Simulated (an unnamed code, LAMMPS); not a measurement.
# Binding across the interface in a frame of Li+ BF4- in acetonitrile and trimethyl phosphate and ethylene carbonate on GaN(10-10) from 300 K (188 atoms), part 3 of 3

How much energy holds the two parts of a frame of Li+ BF4- in acetonitrile and trimethyl phosphate and ethylene carbonate on GaN(10-10) from 300 K (188 atoms) together and how much does it hang on the functional?

unnamed code; Kohn-Sham DFT, PBEsol, PAW (set soft_2), plane waves.

The cell: 50 N, 48 Ga, 22 C, 20 O, 2 P, 40 H, 1 B, 4 F and 1 Li. The network of contacts between molecules at the start is that of the classical potential that made the cell. Sampling is at Γ alone, for a cell whose shortest periodic width is 10 Å. The liquid is relaxed first.

So far. Step 3 (Relaxation): The relaxation converged after 29 steps, 12.8 eV below its start, with a largest force component of 0.11 eV/Å. Step 6 (The upper part alone): The whole (-220942.526 eV) less the lower (-197871.752 eV) and the upper part (-23067.166 eV) leaves -3.608 eV.

## (8) Lower part, LDA

Level of this step: Kohn-Sham DFT, LDA, PAW (set soft_2), plane waves (unnamed code).

A part alone at that level.

File input.yaml:

```yaml
crystal:
  lattice:
    - [9.567, 0.0, 0.0]
    - [0.0, 10.37, 0.0]
    - [0.0, 0.0, 22.8133]
  atoms:
    [... the 96 atom lines of step 5 ...]
kpoints:
  mp_grid: { grid: [1, 1, 1] }
hamiltonian:
  xc: lda
scf:
  occupations: { method: fermi_dirac, width: 0.05 }
output:
  forces: true
```

Command:

```
> dft run input.yaml --threads 4 --pin off --max-ram 8192MiB --backend cpu --events-out ev --progress --plain --runs-dir out
```

Numbers of over 12 decimals in the logs are rounded to 6 here.

The log of the run:

```text
[...]
Crystal: 96 atoms, lattice volume = 2263.303 Å³
Basis set: ecut = 420 eV, 44237 PW (Γ)
Bands: 528, of which v1, the nominal top of the filled ones, is band 432 counted from 1 (431 counted from 0)
Symmetry: 1 space group operations
[...]
k-points: 1
[...]
SCF iter   1: F=—  HF=-195913.924430 eV  |F-HF|=—  |Δ(HF+E_count)|=         —  Δρ=8.76e-3  dr2=1.79e0  ethr=1.77e-3  ⟨swp⟩=6.0  Hψ=2085  notcnv=0  defer=76
[...]
SCF iter   5: F=—  HF=-195913.465380 eV  |F-HF|=—  |Δ(HF+E_count)|=   1.59e-3  Δρ=9.29e-5  dr2=1.86e-4  ethr=4.43e-7  ⟨swp⟩=3.0  Hψ=907  notcnv=0  defer=61
[...]
SCF iter   9: F=—  HF=-195913.466579 eV  |F-HF|=—  |Δ(HF+E_count)|=   2.03e-7  Δρ=3.03e-6  dr2=2.31e-7  ethr=1.54e-10  ⟨swp⟩=2.0  Hψ=870  notcnv=0  defer=61
SCF iter  10: F=-195913.466579 eV  HF=-195913.466579 eV  |F-HF|=6.40e-10  |Δ(HF+E_count)|=   3.19e-8  Δρ=9.02e-7  dr2=1.61e-8  ethr=1.16e-11  ⟨swp⟩=4.0  Hψ=1773  notcnv=0
SCF 1 converged in 10 iterations: F = -195913.466579 eV  dr2 = 1.61e-8
[...]
SCF converged after 10 iterations
Free energy (F): -195913.466579 eV
[...]
Internal energy: -195913.466577 eV  (E = F + TS)
E sigma→0 (E₀):  -195913.466578 eV
Entropy (-TS):   -0.000002 eV (-0.000 meV/atom)
Fermi energy:    2.254107 eV
[...]
Σ components = -195913.466579   (vs F -195913.466579, Δ=0.00e0)
--- Forces (eV/Å), atoms counted from 1 ---
  atom   1  N      0.00544545     0.00227100     0.08437153
  atom   2  Ga    -0.06849478    -0.03441242    -0.10495293
  atom   3  Ga    -0.01366512    -0.14356722    -0.09156167
  atom   4  N      0.08734644     0.25442255     0.55719220
[...]
atom  96  N     -0.03461969     0.02233389    -0.02740225
  max |Σ_I F_I| component: 2.31e-3 eV/Å
```

Elapsed: 33 s, on 4 threads of Arm Neoverse V1, shared host; peak memory 2.9 GiB.

## (9) Upper part, LDA

A part alone at that level.

input.yaml, as its differences from that of step 8:

```diff
@@ -6,3 +6,3 @@
   atoms:
-    [... the 96 atom lines of step 5 ...]
+    [... the 92 atom lines of step 6 ...]
 kpoints:
```

The log of the run:

```text
[...]
Crystal: 92 atoms, lattice volume = 2263.303 Å³
Basis set: ecut = 420 eV, 44237 PW (Γ)
Bands: 243, of which v1, the nominal top of the filled ones, is band 151 counted from 1 (150 counted from 0)
Symmetry: 1 space group operations
[...]
k-points: 1
[...]
SCF iter   1: F=—  HF=-22799.481922 eV  |F-HF|=—  |Δ(HF+E_count)|=         —  Δρ=6.87e-3  dr2=8.67e-1  ethr=1.77e-3  ⟨swp⟩=8.0  Hψ=1301  notcnv=0  defer=52
[...]
SCF iter   5: F=—  HF=-22799.203062 eV  |F-HF|=—  |Δ(HF+E_count)|=   1.91e-3  Δρ=1.85e-4  dr2=5.37e-4  ethr=4.26e-6  ⟨swp⟩=3.0  Hψ=338  notcnv=0  defer=15
[...]
SCF iter   9: F=—  HF=-22799.204098 eV  |F-HF|=—  |Δ(HF+E_count)|=   4.03e-7  Δρ=3.82e-6  dr2=3.19e-7  ethr=4.54e-10  ⟨swp⟩=3.0  Hψ=292  notcnv=0  defer=15
SCF iter  10: F=-22799.204098 eV  HF=-22799.204098 eV  |F-HF|=1.07e-8  |Δ(HF+E_count)|=   2.70e-8  Δρ=1.55e-6  dr2=5.01e-8  ethr=3.31e-11  ⟨swp⟩=5.0  Hψ=636  notcnv=0
SCF 1 converged in 10 iterations: F = -22799.204098 eV  dr2 = 5.01e-8
[...]
SCF converged after 10 iterations
Free energy (F): -22799.204098 eV
[...]
Internal energy: -22799.204098 eV  (E = F + TS)
E sigma→0 (E₀):  -22799.204098 eV
Fermi energy:    -2.020172 eV
[...]
Σ components = -22799.204098   (vs F -22799.204098, Δ=0.00e0)
--- Forces (eV/Å), atoms counted from 1 ---
  atom   1  C     -0.05797552     0.23645085     0.24561816
  atom   2  O     -0.32778490     0.06327196    -0.30024886
  atom   3  P      0.10408569    -0.05249226     0.10579677
  atom   4  O     -0.08233214    -0.12680161    -0.43126392
[...]
atom  92  Li     0.05713854    -0.10241708    -0.13129423
  max |Σ_I F_I| component: 5.44e-4 eV/Å
```

Wall time 11 s (4 threads); peak memory 1.9 GiB.

At this level the whole less its parts is -5.416 eV.

## (10) Whole cell, r2SCAN+rVV10

The three cells are solved again with another functional, at the same geometry, to see how much of the binding hangs on it.

This step: Kohn-Sham DFT, r2SCAN+rVV10, PAW (set soft_2), plane waves.

input.yaml, the sections that differ from step 9:

```yaml
crystal:
  lattice:
    - [9.567, 0.0, 0.0]
    - [0.0, 10.37, 0.0]
    - [0.0, 0.0, 22.8133]
  atoms:
    [... the 188 atom lines of step 4 ...]
hamiltonian:
  xc: r2scan
  dispersion: rvv10
# kpoints, scf, output: as in step 9
```

The log of the run:

```text
[...]
Pseudopotentials: kind: paw
Pseudopotential: N, paw, valence charge 5, recommended cutoff 500 eV (meta_gga), N.paw
Pseudopotential: Ga, paw, valence charge 13, recommended cutoff 500 eV (meta_gga), Ga.paw
Pseudopotential: C, paw, valence charge 4, recommended cutoff 500 eV (meta_gga), C.paw
Pseudopotential: O, paw, valence charge 6, recommended cutoff 500 eV (meta_gga), O.paw
Pseudopotential: P, paw, valence charge 5, recommended cutoff 500 eV (meta_gga), P.paw
Pseudopotential: H, paw, valence charge 1, recommended cutoff 500 eV (meta_gga), H.paw
Pseudopotential: B, paw, valence charge 3, recommended cutoff 500 eV (meta_gga), B.paw
Pseudopotential: F, paw, valence charge 7, recommended cutoff 500 eV (meta_gga), F.paw
Pseudopotential: Li, paw, valence charge 3, recommended cutoff 500 eV (meta_gga), Li.paw
[... 6 lines on functional and potentials left out ...]
Crystal: 188 atoms, lattice volume = 2263.303 Å³
Basis set: ecut = 500 eV, 57505 PW (Γ), exchange–correlation on 320×360×768 points (64 copies of the dense FFT grid, shifted against one another)
Bands: 771, of which v1, the nominal top of the filled ones, is band 583 counted from 1 (582 counted from 0)
Symmetry: 1 space group operations
Space group: P1 (ITA 1), of the structure as read, at distance tolerance 1.3e-4 Å
k-points: 1
[... 10 lines on functional and potentials left out ...]
rVV10 density: all electrons in the spheres
[... 16 lines on functional and potentials left out ...]
Initial density: superposition of atomic densities (neutral atoms: chi_scale 0, normalization atom), corrected by the library's trained network
Initial wavefunctions: pseudopotential atomic-orbital guess
[...]
SCF iter   1: F=—  HF=-223799.744380 eV  |F-HF|=—  |Δ(HF+E_count)|=         —  Δρ=1.09e-2  dr2=1.82e0  dr2_τ=1.19e1  ethr=1.77e-3  ⟨swp⟩=6.0  Hψ=3214  notcnv=0  defer=165
preconditioner: auto → Resta (q_TF=auto, 2.443 Å⁻¹)  ε∞=3.3  [insulator: Δε(μ)=2.128 eV  Ē_g=17.573 eV  σ=0.050 eV  W_gap=1.00  n_scr=562 (ndim 8)  ℏωp=26.6 eV  f_vac=0.218  D(μ)=0.00/eV (n_scr^D=0)  ε∞_Penn≈3.3]
SCF iter   2: F=—  HF=-223800.663957 eV  |F-HF|=—  |Δ(HF+E_count)|=   9.20e-1  Δρ=5.19e-3  dr2=4.71e-1  dr2_τ=2.42e-2  ethr=1.56e-4  ⟨swp⟩=3.0  Hψ=1479  notcnv=0  defer=179
SCF iter   3: F=—  HF=-223800.604840 eV  |F-HF|=—  |Δ(HF+E_count)|=   5.91e-2  Δρ=2.74e-3  dr2=1.05e-1  dr2_τ=7.09e-3  ethr=4.04e-5  ⟨swp⟩=5.0  Hψ=1448  notcnv=0  defer=84
automatic band count: iteration 3 solves 676 bands in place of 771: the levels show a gap, and the empty bands left out lie too high to hold charge; the band table lists the bands solved (type scf.n_extra_bands for more)
SCF iter   4: F=—  HF=-223800.588646 eV  |F-HF|=—  |Δ(HF+E_count)|=   1.62e-2  Δρ=5.05e-4  dr2=1.14e-2  dr2_τ=1.06e-3  ethr=9.01e-6  ⟨swp⟩=2.0  Hψ=1284  notcnv=0  defer=87
SCF iter   5: F=—  HF=-223800.589438 eV  |F-HF|=—  |Δ(HF+E_count)|=   7.91e-4  Δρ=2.40e-4  dr2=2.44e-3  dr2_τ=1.36e-4  ethr=9.76e-7  ⟨swp⟩=2.0  Hψ=1169  notcnv=0  defer=87
[...]
SCF iter  10: F=—  HF=-223800.590654 eV  |F-HF|=—  |Δ(HF+E_count)|=   7.89e-6  Δρ=5.73e-6  dr2=9.01e-7  dr2_τ=9.48e-8  ethr=3.31e-10  ⟨swp⟩=3.0  Hψ=1260  notcnv=0  defer=88
SCF iter  11: F=—  HF=-223800.590656 eV  |F-HF|=—  |Δ(HF+E_count)|=   1.66e-6  Δρ=1.82e-6  dr2=1.20e-7  dr2_τ=5.25e-9  ethr=7.73e-11  ⟨swp⟩=3.0  Hψ=1155  notcnv=0  defer=88
```

The job ended after 7.6 min (4 threads; peak memory 7.5 GiB).

Residual by cycle:

cycle, log10 residual and a bar from the least value:
```
        1        0.3 ##############################
        2       -0.3 ############################
        3       -1.0 #########################
        4       -1.9 #####################
        5       -2.6 ##################
        6       -3.2 ################
        7       -3.9 #############
        8       -4.8 #########
        9       -5.4 ######
       10       -6.0 ####
       11       -6.9
```

The run was cut off at its time limit.

After 11 cycles the residual stands at 1.2e-7.

## (11) Lower part, r2SCAN+rVV10

A part alone at that level.

Input and log are left out; they have the form of those shown for this kind of step.

The job ended after 5.3 min (4 threads of Arm Neoverse V1, shared host; peak memory 6.4 GiB; 21 min of CPU time).

## (12) Upper part, r2SCAN+rVV10

A part alone at that level.

input.yaml, as its differences from that of step 10:

```diff
@@ -6,3 +6,3 @@
   atoms:
-    [... the 188 atom lines of step 4 ...]
+    [... the 92 atom lines of step 6 ...]
 kpoints:
```

The log of the run:

```text
[...]
Crystal: 92 atoms, lattice volume = 2263.303 Å³
Basis set: ecut = 500 eV, 57505 PW (Γ), exchange–correlation on 320×360×768 points (64 copies of the dense FFT grid, shifted against one another)
Bands: 243, of which v1, the nominal top of the filled ones, is band 151 counted from 1 (150 counted from 0)
Symmetry: 1 space group operations
[...]
k-points: 1
[...]
rVV10 density: all electrons in the spheres
[...]
SCF iter   1: F=—  HF=-23421.616740 eV  |F-HF|=—  |Δ(HF+E_count)|=         —  Δρ=6.26e-3  dr2=9.34e-1  dr2_τ=7.46e0  ethr=1.77e-3  ⟨swp⟩=8.0  Hψ=1305  notcnv=0  defer=52
[...]
SCF iter   5: F=—  HF=-23421.139695 eV  |F-HF|=—  |Δ(HF+E_count)|=   4.94e-4  Δρ=2.03e-4  dr2=8.12e-4  dr2_τ=1.43e-4  ethr=2.82e-6  ⟨swp⟩=5.0  Hψ=375  notcnv=0  defer=15
[...]
SCF iter   9: F=—  HF=-23421.139966 eV  |F-HF|=—  |Δ(HF+E_count)|=   2.83e-6  Δρ=3.55e-6  dr2=2.26e-7  dr2_τ=3.80e-8  ethr=3.18e-10  ⟨swp⟩=3.0  Hψ=311  notcnv=0  defer=15
SCF iter  10: F=-23421.139967 eV  HF=-23421.139967 eV  |F-HF|=2.20e-8  |Δ(HF+E_count)|=   3.67e-7  Δρ=1.32e-6  dr2=3.43e-8  dr2_τ=6.38e-9  ethr=3.31e-11  ⟨swp⟩=5.0  Hψ=671  notcnv=0
SCF 1 converged in 10 iterations: F = -23421.139967 eV  dr2 = 3.43e-8
[...]
SCF converged after 10 iterations
Free energy (F): -23421.139967 eV
[...]
Internal energy: -23421.139967 eV  (E = F + TS)
E sigma→0 (E₀):  -23421.139967 eV
Fermi energy:    -1.783634 eV
[...]
Σ components = -23421.139967   (vs F -23421.139967, Δ=0.00e0)
--- Forces (eV/Å), atoms counted from 1 ---
  atom   1  C      0.04736312    -0.37029626    -0.37710607
  atom   2  O     -0.33191424     0.26803082    -0.02649716
  atom   3  P      0.12822359    -0.01883736     0.20382239
  atom   4  O     -0.13896902    -0.23826598    -0.44426518
[...]
atom  92  Li     0.03051220    -0.11179592    -0.07290493
  max |Σ_I F_I| component: 8.85e-5 eV/Å
```

It took 3.2 min on 4 threads; peak memory 7.5 GiB; 13 min of CPU time.

## (13) Interaction energy

Whole cell less its two parts, each frozen at the geometry of the whole and solved in the same cell with the same functional, so that energy zeros cancel. The upper part is 'liquid' and the lower part 'solid'. The nearest atoms of the two parts stand 2.04 Å apart. The face is 99.21 Å², and the periodic stack holds two interfaces.

```tsv
functional	interaction energy (eV)	of it, the added dispersion term (eV)	per area (meV/Å²)	per area (J/m²)	per atom of the upper part (meV)
PBEsol	-3.608	-	-18.2	-0.29	-39.2
LDA	-5.416	-	-27.3	-0.44	-58.9
```

## (14) Levels of whole and parts

```tsv
cell	gap (eV)	vacuum level at the upper face, over the highest filled level, or over E_F where no gap is given (eV)	moment (μB)
whole	1.72	-	no spin
lower part	1.45	5.61	no spin
upper part	5.59	-	no spin
```

A dash marks a cell without a clear gap, or without a flat potential in the vacuum.

## (15) Outcome

The parts bind with 18.2 meV/Å² (3.61 eV for the cell) at the level PBEsol. At this one geometry the functionals range from -27.3 (LDA) to -18.2 meV/Å² (PBEsol). On the run's k-points the gap of the whole, 1.72 eV, lies 0.26 eV over the smaller of the parts'.

Caveats: The functionals run at their own default cutoffs. The parts are frozen, so the energy of their deformation isn't counted. The reference functional has no dispersion term, which matters for the binding between molecules or layers.

The DFT runs together took 52 min of wall time.

[Logs are printed without paths, hosts, clocks, repeated set-up lines and the standing remarks that a program may print on its own settings, such as how far it seeks lower states.]

[Hosts, paths, dates, database ids (printed as entryN), source tags and the programs' standing remarks are cut or masked in the printed files.]
